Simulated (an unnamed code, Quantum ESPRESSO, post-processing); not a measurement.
# Al(111), 4 layers, one monolayer of Na on fcc sites: capacitance across a vacuum gap, part 4 of 6

Wanted: the capacitance of Al(111), 4 layers, one monolayer of Na on fcc sites by the effective screening medium.

Quantum ESPRESSO 7.5; plane-wave DFT, PBE, GBRV ultrasoft pseudopotentials; geometry by the unnamed code with PAW datasets.

So far. Step 5 (Self-consistent run): The electrode's potential over the Fermi level goes from 2.774 to 3.448 eV, the far face's from 4.123 to 4.116 eV. Step 6 (Ground state: charge 0.0107 e): The electrode's potential over the Fermi level goes from 3.448 to 4.151 eV, the far face's from 4.116 to 4.100 eV.

## Step 7: Self-consistent run: charge 0.0213 e

q4.in

```
&control
  prefix = 'q4'
  outdir = './out'
  pseudo_dir = './pseudo'
  calculation = 'scf'
  tprnfor = .true.
/
&system
  ibrav = 0
  nat = 5
  ntyp = 2
  ecutwfc = 40
  ecutrho = 200
  occupations = 'smearing'
  smearing = 'mv'
  degauss = 0.02
  assume_isolated = 'esm'
  esm_bc = 'bc3'
  tot_charge = 0.0213
/
&electrons
  conv_thr = 1e-08
  mixing_beta = 0.4
  electron_maxstep = 120
  mixing_mode = 'local-TF'
  startingpot = 'file'
/
ATOMIC_SPECIES
  Al  26.9815  al_pbe_v1.uspp.F.UPF
  Na  22.9898  na_pbe_v1.5.uspp.F.UPF
CELL_PARAMETERS angstrom
  2.86378246382125 0.00000000000000 0.00000000000000
  1.43189123191063 2.48010836458159 0.00000000000000
  0.00000000000000 0.00000000000000 25.01480577070000
ATOMIC_POSITIONS crystal
  Al  -0.000000000000 -0.000000000000 -0.083461359830
  Al  0.333333333333 0.333333333333 0.010014024870
  Al  0.666666666667 0.666666666667 0.101837059967
  Al  -0.000000000000 -0.000000000000 0.195082409904
  Na  0.333333333333 0.333333333333 0.309495495447
K_POINTS automatic
  12 12 1 0 0 0
```

Command:

```sh
> cp -r out/q3.save out/q4.save
> OMP_NUM_THREADS=1 mpirun -n 2 pw.x -nk 2 -in q4.in > q4.out
```

Output:

```text
[banner, memory and clock lines left out]
Program PWSCF v.7.5 starts
[...]
Message from routine setup:
[...]
number of electrons       =        20.98
     number of Kohn-Sham states=           14
     kinetic-energy cutoff     =      40.0000  Ry
     charge density cutoff     =     200.0000  Ry
[...]
number of k points=    19  Marzari-Vanderbilt smearing, width (Ry)=  0.0200
[...]
Dense  grid:    57153 G-vectors     FFT dimensions: (  25,  25, 216)
[...]
The initial density is read from file :
[...]
negative rho (up, down):  1.084E-04 0.000E+00
     Starting wfcs are   21 randomized atomic wfcs
[...]
negative rho (up, down):  8.358E-05 0.000E+00
[...]
estimated scf accuracy    <       0.41405561 Ry
[...]
negative rho (up, down):  6.481E-05 0.000E+00
[...]
estimated scf accuracy    <       0.09182959 Ry
[...]
negative rho (up, down):  1.275E-05 0.000E+00
[...]
estimated scf accuracy    <       0.01327793 Ry
[...]
negative rho (up, down):  2.919E-06 0.000E+00
[...]
estimated scf accuracy    <       0.00300967 Ry
[...]
negative rho (up, down):  2.872E-06 0.000E+00
[...]
estimated scf accuracy    <       0.00061195 Ry
[...]
negative rho (up, down):  1.434E-06 0.000E+00
[...]
estimated scf accuracy    <       0.00071456 Ry
[...]
negative rho (up, down):  1.529E-07 0.000E+00
[...]
estimated scf accuracy    <       0.00043019 Ry
[...]
negative rho (up, down):  2.536E-07 0.000E+00
[...]
estimated scf accuracy    <       0.00124350 Ry
[...]
negative rho (up, down):  5.065E-07 0.000E+00
[...]
estimated scf accuracy    <       0.00107769 Ry
[...]
negative rho (up, down):  7.958E-06 0.000E+00
[...]
estimated scf accuracy    <       0.00146452 Ry
[...]
negative rho (up, down):  4.409E-05 0.000E+00
[...]
estimated scf accuracy    <       0.00221301 Ry
[...]
negative rho (up, down):  6.283E-05 0.000E+00
[...]
estimated scf accuracy    <       0.00411420 Ry
[...]
negative rho (up, down):  3.772E-06 0.000E+00
[...]
estimated scf accuracy    <       0.00780336 Ry
[...]
negative rho (up, down):  3.414E-06 0.000E+00
[...]
estimated scf accuracy    <       0.00400355 Ry
[...]
negative rho (up, down):  3.175E-06 0.000E+00
[...]
estimated scf accuracy    <       0.00009384 Ry
[...]
negative rho (up, down):  5.175E-05 0.000E+00
[...]
estimated scf accuracy    <       0.00005860 Ry
[...]
negative rho (up, down):  1.056E-04 0.000E+00
[...]
estimated scf accuracy    <       0.00001863 Ry
[...]
negative rho (up, down):  1.070E-04 0.000E+00
[...]
estimated scf accuracy    <       0.00000832 Ry
[...]
negative rho (up, down):  1.245E-04 0.000E+00
[...]
estimated scf accuracy    <       0.00000840 Ry
[...]
negative rho (up, down):  1.096E-04 0.000E+00
[...]
estimated scf accuracy    <       0.00001162 Ry
[...]
negative rho (up, down):  1.115E-04 0.000E+00
[...]
estimated scf accuracy    <       0.00000587 Ry
[...]
negative rho (up, down):  1.118E-04 0.000E+00
[...]
estimated scf accuracy    <       0.00000923 Ry
[...]
negative rho (up, down):  9.462E-05 0.000E+00
[...]
estimated scf accuracy    <       0.00000955 Ry
[...]
negative rho (up, down):  1.068E-04 0.000E+00
[...]
estimated scf accuracy    <       0.00000774 Ry
[...]
negative rho (up, down):  9.327E-05 0.000E+00
[...]
estimated scf accuracy    <       0.00001416 Ry
[...]
negative rho (up, down):  9.928E-05 0.000E+00
[...]
estimated scf accuracy    <       0.00001332 Ry
[...]
negative rho (up, down):  1.080E-04 0.000E+00
[...]
estimated scf accuracy    <       0.00000377 Ry
[...]
negative rho (up, down):  9.357E-05 0.000E+00
[...]
estimated scf accuracy    <       0.00000150 Ry
[...]
negative rho (up, down):  1.021E-04 0.000E+00
[...]
estimated scf accuracy    <       0.00000102 Ry
[...]
negative rho (up, down):  1.069E-04 0.000E+00
[...]
estimated scf accuracy    <       0.00000037 Ry
[...]
negative rho (up, down):  1.156E-04 0.000E+00
[...]
estimated scf accuracy    <       0.00000042 Ry
[...]
negative rho (up, down):  1.152E-04 0.000E+00
[...]
estimated scf accuracy    <       0.00000012 Ry
[...]
negative rho (up, down):  1.127E-04 0.000E+00
[...]
estimated scf accuracy    <       0.00000007 Ry
[...]
negative rho (up, down):  1.127E-04 0.000E+00
[...]
estimated scf accuracy    <       0.00000001 Ry
[...]
negative rho (up, down):  1.126E-04 0.000E+00
[...]
the Fermi energy is    -4.8694 ev
!    total energy              =    -122.09334617 Ry
     estimated scf accuracy    <          2.7E-09 Ry
     smearing contrib. (-TS)   =       0.00010498 Ry
     internal energy E=F+TS    =    -122.09345116 Ry
[...]
one-electron contribution =   -5251.14098564 Ry
     hartree contribution      =    2624.16073021 Ry
     xc contribution           =     -31.41828093 Ry
     ewald contribution        =    2536.30508520 Ry
     convergence has been achieved in  35 iterations
     negative rho (up, down):  1.126E-04 0.000E+00
[...]
Total force =     0.000531     Total SCF correction =     0.000103
[...]
```

Hardware: 2 MPI ranks of Intel Xeon Platinum 8375C at 2.90GHz (Ice Lake), shared host.

Read from the output:

```
Fermi energy                                                   : -4.869 eV
vacuum line at the lower end of the cell, over the Fermi level : 4.078 eV
slope of the potential above                                   : 0.5523 eV/Å
vacuum line at the upper end of the cell, over the Fermi level : 4.873 eV
```

The electrode's potential over the Fermi level goes from 4.151 to 4.873 eV, the far face's from 4.100 to 4.078 eV.

## Step 8: Self-consistent run: charge 0.0426 e

q5.in is the input of step 7 with these lines changed:

```diff
@@ -1,3 +1,3 @@
 &control
-  prefix = 'q4'
+  prefix = 'q5'
   outdir = './out'
@@ -18,3 +18,3 @@
   esm_bc = 'bc3'
-  tot_charge = 0.0213
+  tot_charge = 0.0426
 /
```

Command:

```sh
> cp -r out/q4.save out/q5.save
> OMP_NUM_THREADS=1 mpirun -n 2 pw.x -nk 2 -in q5.in > q5.out
```

Output:

```text
[banner, memory and clock lines left out]
Program PWSCF v.7.5 starts
[...]
Message from routine setup:
[...]
number of electrons       =        20.96
     number of Kohn-Sham states=           14
     kinetic-energy cutoff     =      40.0000  Ry
     charge density cutoff     =     200.0000  Ry
[...]
number of k points=    19  Marzari-Vanderbilt smearing, width (Ry)=  0.0200
[...]
Dense  grid:    57153 G-vectors     FFT dimensions: (  25,  25, 216)
[...]
The initial density is read from file :
[...]
negative rho (up, down):  1.124E-04 0.000E+00
     Starting wfcs are   21 randomized atomic wfcs
[...]
negative rho (up, down):  1.825E-04 0.000E+00
[...]
estimated scf accuracy    <       1.39671962 Ry
[...]
negative rho (up, down):  2.983E-04 0.000E+00
[...]
estimated scf accuracy    <       0.42440081 Ry
[...]
negative rho (up, down):  9.851E-06 0.000E+00
[...]
estimated scf accuracy    <       0.05199259 Ry
[...]
negative rho (up, down):  1.936E-07 0.000E+00
[...]
estimated scf accuracy    <       0.00919195 Ry
[...]
negative rho (up, down):  2.745E-07 0.000E+00
[...]
estimated scf accuracy    <       0.00505229 Ry
[...]
negative rho (up, down):  9.992E-08 0.000E+00
[...]
estimated scf accuracy    <       0.00326758 Ry
[...]
negative rho (up, down):  3.858E-07 0.000E+00
[...]
estimated scf accuracy    <       0.00427214 Ry
[...]
negative rho (up, down):  4.322E-07 0.000E+00
[...]
estimated scf accuracy    <       0.00158819 Ry
[...]
estimated scf accuracy    <       0.01226379 Ry
[...]
negative rho (up, down):  6.669E-06 0.000E+00
[...]
estimated scf accuracy    <       0.02878557 Ry
[...]
estimated scf accuracy    <       0.00609831 Ry
[...]
estimated scf accuracy    <       0.01553056 Ry
[...]
negative rho (up, down):  1.458E-07 0.000E+00
[...]
estimated scf accuracy    <       0.01171789 Ry
[...]
negative rho (up, down):  1.823E-05 0.000E+00
[...]
estimated scf accuracy    <       0.00058011 Ry
[...]
negative rho (up, down):  1.981E-04 0.000E+00
[...]
estimated scf accuracy    <       0.00023923 Ry
[...]
negative rho (up, down):  3.133E-05 0.000E+00
[...]
estimated scf accuracy    <       0.00008295 Ry
[...]
negative rho (up, down):  3.451E-05 0.000E+00
[...]
estimated scf accuracy    <       0.00008669 Ry
[...]
negative rho (up, down):  1.003E-04 0.000E+00
[...]
estimated scf accuracy    <       0.00007352 Ry
[...]
negative rho (up, down):  1.433E-04 0.000E+00
[...]
estimated scf accuracy    <       0.00000136 Ry
[...]
negative rho (up, down):  1.224E-04 0.000E+00
[...]
estimated scf accuracy    <       0.00002957 Ry
[...]
negative rho (up, down):  1.085E-04 0.000E+00
[...]
estimated scf accuracy    <       0.00000636 Ry
[...]
negative rho (up, down):  1.280E-04 0.000E+00
[...]
estimated scf accuracy    <       0.00000032 Ry
[...]
negative rho (up, down):  1.270E-04 0.000E+00
[...]
estimated scf accuracy    <       0.00000087 Ry
[...]
negative rho (up, down):  1.275E-04 0.000E+00
[...]
estimated scf accuracy    <       0.00000042 Ry
[...]
negative rho (up, down):  1.258E-04 0.000E+00
[...]
estimated scf accuracy    <       0.00000010 Ry
[...]
negative rho (up, down):  1.224E-04 0.000E+00
[...]
estimated scf accuracy    <       0.00000003 Ry
[...]
negative rho (up, down):  1.234E-04 0.000E+00
[...]
estimated scf accuracy    <       0.00000008 Ry
[...]
negative rho (up, down):  1.230E-04 0.000E+00
[...]
estimated scf accuracy    <       0.00000003 Ry
[...]
negative rho (up, down):  1.218E-04 0.000E+00
[...]
estimated scf accuracy    <       0.00000001 Ry
[...]
negative rho (up, down):  1.207E-04 0.000E+00
[...]
the Fermi energy is    -6.3904 ev
!    total energy              =    -122.08377472 Ry
     estimated scf accuracy    <          2.0E-09 Ry
     smearing contrib. (-TS)   =      -0.00001965 Ry
     internal energy E=F+TS    =    -122.08375506 Ry
[...]
one-electron contribution =   -5248.77209963 Ry
     hartree contribution      =    2621.79490909 Ry
     xc contribution           =     -31.41164972 Ry
     ewald contribution        =    2536.30508520 Ry
     convergence has been achieved in  30 iterations
     negative rho (up, down):  1.207E-04 0.000E+00
[...]
Total force =     0.000925     Total SCF correction =     0.000118
[...]
```

Hardware: 2 MPI ranks.

Read from the output:

```
Fermi energy                                                   : -6.390 eV
vacuum line at the lower end of the cell, over the Fermi level : 4.059 eV
slope of the potential above                                   : 1.092 eV/Å
vacuum line at the upper end of the cell, over the Fermi level : 6.393 eV
```

The electrode's potential over the Fermi level goes from 4.873 to 6.393 eV, the far face's from 4.078 to 4.059 eV.

Gauss's law asks for a slope of 180.95 q/A = 1.085 eV/Å in the gap; the run gives 1.092.

Each curve counts from the Fermi level of its own run.

The potential energy (potential at -0.0213 e) oscillates, so the rows of the table below give means over windows of 2.32 Å about each position, cut where the curve ends. Its maxima inside the range that stand out by 2 % of the span (Å: eV): -0.9: -0.454, 1.4: -0.640, 3.7: -0.483, 6.4: 1.56, 7.8: 39.9. Its minima: -2.1: -14.1, 0.2: -14.2, 2.5: -14.2, 4.9: -14.1, 7.0: -0.889, 8.6: -1.18.

The runs together. The potential energy by z; means over each step:

```csv
z (Å),potential at -0.0213 e (eV),potential at -0.0107 e (eV),potential at 0 e (eV),potential at 0.0107 e (eV),potential at 0.0213 e (eV),potential at 0.0426 e (eV)
-11.35,4.14,4.12,4.11,4.10,4.08,4.06
-9.03,4.12,4.11,4.10,4.09,4.07,4.06
-6.71,4.10,4.09,4.09,4.08,4.07,4.05
-4.39,3.56,3.56,3.56,3.55,3.54,3.53
-2.07,-6.60,-6.60,-6.59,-6.59,-6.60,-6.61
0.25,-6.80,-6.80,-6.79,-6.79,-6.80,-6.81
2.57,-6.80,-6.80,-6.80,-6.80,-6.81,-6.81
4.89,-6.60,-6.60,-6.60,-6.60,-6.61,-6.61
7.21,13.9,13.9,13.9,13.9,13.9,13.9
9.53,1.94,1.96,2.00,2.04,2.09,2.22
11.85,2.62,3.01,3.42,3.87,4.33,5.33
```

## Step 9: Potential against charge, and the capacitance

This step gave:

* mean capacitance (straight-line fit): 3.383 μF/cm²
* effective gap ε₀/C: 2.618 Å

Table of electrode's potential less the Fermi level by charge of the slab:

```csv
charge of the slab (1e13 e/cm²),electrode's potential less the Fermi level (eV)
-3.00,2.14
-1.51,2.77
0.00,3.45
1.51,4.15
3.00,4.87
6.00,6.39
```

Differential capacitance against charge of the slab:

```csv
charge of the slab (1e13 e/cm²),differential capacitance (μF/cm²)
-2.25,3.78
-0.75,3.58
0.75,3.43
2.25,3.31
4.50,3.16
```

(Part 4 of 6 ends here.)

[Logs are printed without paths, hosts, clocks, repeated set-up lines and the standing remarks that a program may print on its own settings, such as how far it seeks lower states.]

[Hosts, paths, dates, database ids (printed as entryN), source tags and the programs' standing remarks are cut or masked in the printed files.]

[Maps of the electrostatic potential energy from the unnamed code leave out the sawtooth potential of an applied field or a dipole correction, so their vacuum need not be flat; planar profiles and work functions include it.]
